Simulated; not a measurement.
# Electroresistance of Ru/BeO/Pt, part 3 of 3

Wanted: the change of resistance of Ru/BeO/Pt with the barrier's polarity. The lower electrode is Ru hcp(0001), the upper one Pt fcc(111); the barrier is BeO wurtzite(0001) (whole bilayers). In the first transport cell, after relaxation, the nearest pair of electrode and barrier is Ru–O at 2.14 Å, along the normal, at the lower face and Pt–Be at 2.40 Å, along the normal, at the upper one. All share a net of side 2.71 Å, which strains the lower electrode by -0.4 %, the upper one by -3.5 % and the barrier by +0.0 %, against typed lattice constants near PBE's. The first steps treat the bulk electrodes alone.

PBE DFT, plane waves, PAW files (the session's first sound run).

So far. Step 7 (Relaxation, polarity Be face on the lower electrode): The largest force component on a free atom ends at 0.038 eV/Å. The work functions of the outer faces are 5.08 and 5.82 eV. Step 8 (The open system: T(E), polarity Be face on the lower …): At the Fermi level the transmission is 2.1e-4, as a zone mean for one spin on this coarse mesh. At the Fermi level the layers of this cell's barrier hold from 2.0e-4 to 0.074 states an eV and atom.

### Step 9. Conductance on a fine mesh, polarity Be face on the lower electrode, gap between the electrodes 11.98 Å

The conductance of the changed junction, on the mesh and energies of the first conductance run.

input.yaml reads:

```yaml
crystal:
  lattice:
    - [2.71, 0.0, 0.0]
    - [-1.355, 2.3469288443, 0.0]
    - [0.0, 0.0, 64.2125009137]
  atoms:
    - { symbol: Ru, position: [0.33333333, 0.66666667, 0.1090130411] }
    - { symbol: Ru, position: [0.0, 0.0, 0.1425460393] }
    - { symbol: Ru, position: [0.33333333, 0.66666667, 0.1760790375] }
    - { symbol: Ru, position: [0.0, 0.0, 0.2096120357] }
    - { symbol: Ru, position: [0.33333333, 0.66666667, 0.2431450339] }
    - { symbol: Ru, position: [0.0, 0.0, 0.2766780321] }
    - { symbol: Ru, position: [0.33333333, 0.66666667, 0.3102110303] }
    - { symbol: Ru, position: [0.0, 0.0, 0.3437440285] }
[... 15 atom lines left out ...]
    - { symbol: Pt, position: [0.66666667, 0.33333333, 0.7791694876] }
    - { symbol: Pt, position: [0.0, 0.0, 0.8164419781] }
    - { symbol: Pt, position: [0.33333333, 0.66666667, 0.8537144685] }
    - { symbol: Pt, position: [0.66666667, 0.33333333, 0.8909869589] }
kpoints:
  mp_grid: { grid: [12, 12, 1] }
scf:
  occupations: { method: fermi_dirac, width: 0.1 }
  max_iter: 150
hamiltonian:
  xc: pbe
output:
  transmission:
    kmesh: [36, 36]
    e_range: [-0.26, 0.27]
    de: 0.0375
    leads: [[4, 6], [23, 24]]
```

Command:

```sh
$ dft run input.yaml --threads 4 --pin off --max-ram 12288MiB --backend cpu --events-out ev --progress --plain --runs-dir out
```

Run time: 4.5 min. Hardware: 4 threads of Arm Neoverse V2, shared host; peak memory 2.5 GiB.

This step gave:

One spin. Table of transmission, zone mean by energy, zero at the Fermi level:

```tsv
energy (eV)	transmission, zone mean
-0.260	2.4e-4
-0.223	3.1e-4
-0.185	2.6e-4
-0.147	4.4e-4
-0.110	3.2e-4
-0.072	1.8e-4
-0.035	1.8e-4
0.003	1.7e-4
0.040	2.7e-4
0.077	1.8e-4
0.115	2.6e-4
0.152	3.4e-4
0.190	1.1e-4
0.228	1.3e-4
0.265	1.0e-4
```

One spin. Table of open channels, zone mean by energy, zero at the Fermi level:

```tsv
energy (eV)	lower lead	upper lead
-0.260	1.43	1.75
-0.223	1.42	1.66
-0.185	1.48	1.65
-0.147	1.46	1.61
-0.110	1.43	1.47
-0.072	1.39	1.42
-0.035	1.35	1.30
0.003	1.34	1.19
0.040	1.31	1.11
0.077	1.31	1.05
0.115	1.40	1.03
0.152	1.37	1.02
0.190	1.35	0.986
0.228	1.33	0.991
0.265	1.32	0.944
```

Transmission over k1 and k2. At 0.0025 eV from the Fermi level; zeros and values more than six decades under the largest are shown at that floor.

log10 of the mean of each cell; the least values stand at a floor. Values, 12 rows by 16 columns:
```
-3.9 -3.7 -3.9 -4.2 -6.0 -4.7 -4.1 -3.7 -3.6 -4.1 -4.3 -4.5 -3.6 -4.2 -4.6 -4.1
-4.4 -3.8 -4.1 -3.7 -5.5 -6.3 -4.0 -3.8 -3.9 -4.1 -4.4 -5.0 -5.0 -5.7 -5.0 -5.1
-4.9 -4.0 -3.9 -4.6 -4.6 -5.2 -5.1 -4.7 -4.3 -3.7 -4.5 -4.5 -3.6 -4.4 -4.6 -3.5
-4.9 -8.2 -6.0 -4.9 -5.0 -4.1 -3.8 -3.9 -4.3 -4.9 -5.6 -7.5 -4.9 -4.5 -5.1 -4.5
-4.3 -3.9 -4.2 -5.0 -4.5 -3.6 -3.3 -3.3 -3.4 -3.7 -4.7 -5.1 -4.3 -3.8 -4.4 -4.1
-3.8 -3.6 -4.0 -4.5 -4.7 -3.7 -3.3 -2.4 -2.5 -2.9 -3.7 -4.6 -4.3 -4.0 -3.6 -3.8
-4.0 -4.0 -3.8 -3.7 -4.6 -4.3 -3.5 -2.9 -2.5 -2.8 -3.4 -4.0 -4.7 -4.3 -3.6 -3.9
-4.4 -4.2 -4.4 -4.2 -5.9 -5.3 -4.5 -3.7 -3.4 -3.4 -3.5 -4.0 -5.2 -5.5 -4.5 -4.2
-4.4 -4.4 -4.9 -4.1 -6.0 -6.9 -5.1 -4.7 -4.5 -4.3 -4.3 -4.9 -4.6 -5.2 -8.2 -5.4
-4.0 -3.7 -5.7 -3.7 -4.1 -4.6 -3.8 -4.0 -4.5 -4.8 -5.2 -4.9 -4.5 -4.3 -3.7 -4.2
-4.4 -5.0 -5.0 -4.6 -4.9 -5.1 -4.3 -3.7 -3.6 -3.6 -4.7 -8.2 -4.3 -3.6 -3.5 -4.0
-3.9 -4.1 -4.9 -3.6 -4.2 -5.0 -4.2 -3.9 -3.8 -4.2 -4.3 -5.1 -5.0 -4.3 -4.2 -3.8
```
Columns: k1 (b1) from -0.5 to 0.472; rows upwards: k2 (b2) from -0.5 to 0.472.

G = 2.4e11 S/m² (1/G = 4.08 Ω µm²), 5.1 times the step before of this kind. The largest error estimate is 68 %, from the leads' potential steps. In the worse lead the potential repeats within 49 meV, which the program flags as too much for a lead, so G carries that doubt.

### Step 10. Electroresistance

This step: Tunnel electroresistance (G_up - G_down) / G_down from the conductances of both polarities, PBE DFT, plane waves, PAW files.

No new run: the two polarities are divided.

Numbers from this step:

```yaml
conductance_first_polarity_s_m2: 4.82e10
conductance_second_polarity_s_m2: 2.45e11
electroresistance: -80 %
```

The two conductances carry error estimates of up to 115 % and 68 %, and more for resonances between the energies solved, which the ratio inherits.

### Step 11. A check of the settings

This step: PBE DFT, plane waves, PAW files; ballistic transmission by layer matching between semi-infinite leads; changed: magnetization = null, crystal.atoms[0].spin = 2.0.

System of this step: Ru/BeO/Pt. The cell holds 27 atoms: 11 Ru, 4 O, 4 Be and 8 Pt. Cell: a = 2.710 Å, b = 2.710 Å, c = 63.911 Å, α = 90.0°, β = 90.0°, γ = 120.0°. Regions: left electrode, 11 atoms (11 Ru); barrier, 8 atoms (4 O and 4 Be); right electrode, 8 atoms (8 Pt). Vacuum lies along c.

The setting was drawn as a possible misstep, on purpose. Where the input is shown as a difference, that is against the step before, not the twin.

input.yaml reads:

```yaml
crystal:
  lattice:
    - [2.71, 0.0, 0.0]
    - [-1.355, 2.3469288443, 0.0]
    - [0.0, 0.0, 63.911234409]
  atoms:
    - { symbol: Ru, position: [0.33333333, 0.66666667, 0.1095269097], spin: 2.0 }
    - { symbol: Ru, position: [0.0, 0.0, 0.1432179767] }
    - { symbol: Ru, position: [0.33333333, 0.66666667, 0.1769090436] }
    - { symbol: Ru, position: [0.0, 0.0, 0.2106001106] }
    - { symbol: Ru, position: [0.33333333, 0.66666667, 0.2442911775] }
    - { symbol: Ru, position: [0.0, 0.0, 0.2779822445] }
    - { symbol: Ru, position: [0.33333333, 0.66666667, 0.3116733114] }
    - { symbol: Ru, position: [0.0, 0.0, 0.3453643784] }
[... 15 atom lines left out ...]
    - { symbol: Pt, position: [0.66666667, 0.33333333, 0.7781285308] }
    - { symbol: Pt, position: [0.0, 0.0, 0.8155767173] }
    - { symbol: Pt, position: [0.33333333, 0.66666667, 0.8530249038] }
    - { symbol: Pt, position: [0.66666667, 0.33333333, 0.8904730903] }
kpoints:
  mp_grid: { grid: [12, 12, 1] }
scf:
  occupations: { method: fermi_dirac, width: 0.1 }
  max_iter: 150
hamiltonian:
  xc: pbe
output:
  transmission:
    kmesh: [18, 18]
    e_range: [-3, 3]
    de: 0.1
    leads: [[4, 6], [23, 24]]
  dos: { projected: true, e_range: [-6, 5], de: 0.05 }
  write_potential: true
  write_density: true
  volumetric_format: npy
```

The job ended after 0.02 s (4 threads; peak memory 0.029 GiB).

The program refused the input before any cycle.

The program's message: “Error: inconsistent input (magnetization.spin_polarized): false but per-atom `spin:`, `per_species`, `initial_magnetization`, `magnetic_field`, or `spin_locking` is set”

The change that led to it: crystal.atoms[0].spin = 2.0.

### Step 12. Summary of results

```
conductance, O face on the lower electrode  : 4.8e10 S/m²
conductance, Be face on the lower electrode : 2.4e11 S/m²
```

The two polarities differ in conductance by a factor of 5.1, the better conductor being «Be face on the lower electrode», a contrast that the error estimates leave in doubt. The polarity here is that of growth: the two cells are two junctions, and whether a field could switch one into the other isn't tested. The distance between the electrodes differs too: it is 11.65 against 11.98 Å. For band edges and narrow resonances between the energies solved the program's estimate reaches 186 %, so such features can't be ruled out. The program's largest other error estimate on these conductances is 115 %, from the leads' potential steps, in the run that gave 4.8e10 S/m², so that value may be off by a large factor, and what is derived from it shares the doubt. In 2 of these 2 runs a lead's potential steps by more than 25 meV, which the program flags as too much. No spin-orbit coupling, phonons, disorder or image charges enter; the interfaces are ordered, one cell wide and lattice-matched by strain. Semilocal gaps are too small, which can bring a band edge of the barrier nearer to the Fermi level than it is.

[Logs are printed without paths, hosts, clocks, repeated set-up lines and the standing remarks that a program may print on its own settings, such as how far it seeks lower states.]

[Hosts, paths, dates, database ids (printed as entryN), source tags and the programs' standing remarks are cut or masked in the printed files.]
